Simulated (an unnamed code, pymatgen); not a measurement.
## BeH: Debye–Waller damping

Space group Fm-3m (no. 225), a = 3.5629 Å.

```
site  atom    x  y  z
  4a    Be    0  0  0
  4b     H  1/2  0  0
```

The structure is made up (other elements in a known structure type) and was relaxed with DFT (PBE) in that symmetry; it need not be stable.

These are simulated lines (pymatgen; kinematic powder X-ray diffraction, neutral independent atoms without anomalous dispersion, Lorentz-polarisation factor of an unpolarised beam without monochromator).

Radiation: X-rays of λ = 0.5 Å; lines of intensity 0.1 or more, those present in all columns. Columns: (0) no thermal factor; (1) isotropic B of 1.29 Å² (Be) and 1.44 Å² (H); (2) isotropic B of 2.58 Å² (Be) and 2.88 Å² (H); (3) larger B, to be found. The cell is held.

```csv
2θ (°),hkl,s² (Å⁻²),I (0),I (1),I (2),I (3)
13.96,111,0.0591,96.5,100.0,100.0,100.0
16.13,200,0.0788,100.0,97.7,92.1,82.0
22.89,220,0.1575,67.2,53.6,41.2,24.4
26.91,311,0.2166,61.7,42.5,28.3,12.5
28.14,222,0.2363,22.4,14.5,9.1,3.6
32.60,400,0.3151,9.4,5.0,2.5,0.7
35.62,331,0.3742,21.8,10.0,4.4,0.9
36.58,420,0.3939,23.0,10.0,4.2,0.7
40.21,422,0.4726,15.4,5.5,1.9,0.2
42.77,511+333,0.5317,14.9,4.6,1.3,0.1
```

**Question.** What mean B follows from the first and last columns?

ln(I/I₀) falls as −2B s², with s = sin θ/λ. The slope over the lines that keep I > 1.5 is -10.36 Å², so B ≈ 5.18 Å². The last column used isotropic B of 5.16 Å² (Be) and 5.76 Å² (H); the stronger scatterers weigh most. In terms of ⟨u²⟩ = B/8π², that is 0.0656 Å².

Wall times in the study that this comes from, which may hold more runs than are used here (BeH), all on 4 threads of Intel Xeon Platinum 8488C (Sapphire Rapids), shared host:

| program | run | level | atoms | k-mesh | cutoff | runs | wall time |
| --- | --- | --- | --- | --- | --- | --- | --- |
| pymatgen | X-ray powder pattern | – | – | – | – | 4 | 1.5 to 2 s each |
| unnamed code | cell relaxation | PBE | 2 | 12×12×12 | 420 eV | 1 | 4.5 s |

[Logs are printed without paths, hosts, clocks, repeated set-up lines and the standing remarks that a program may print on its own settings, such as how far it seeks lower states.]

[A formula made up here can match a known compound.]
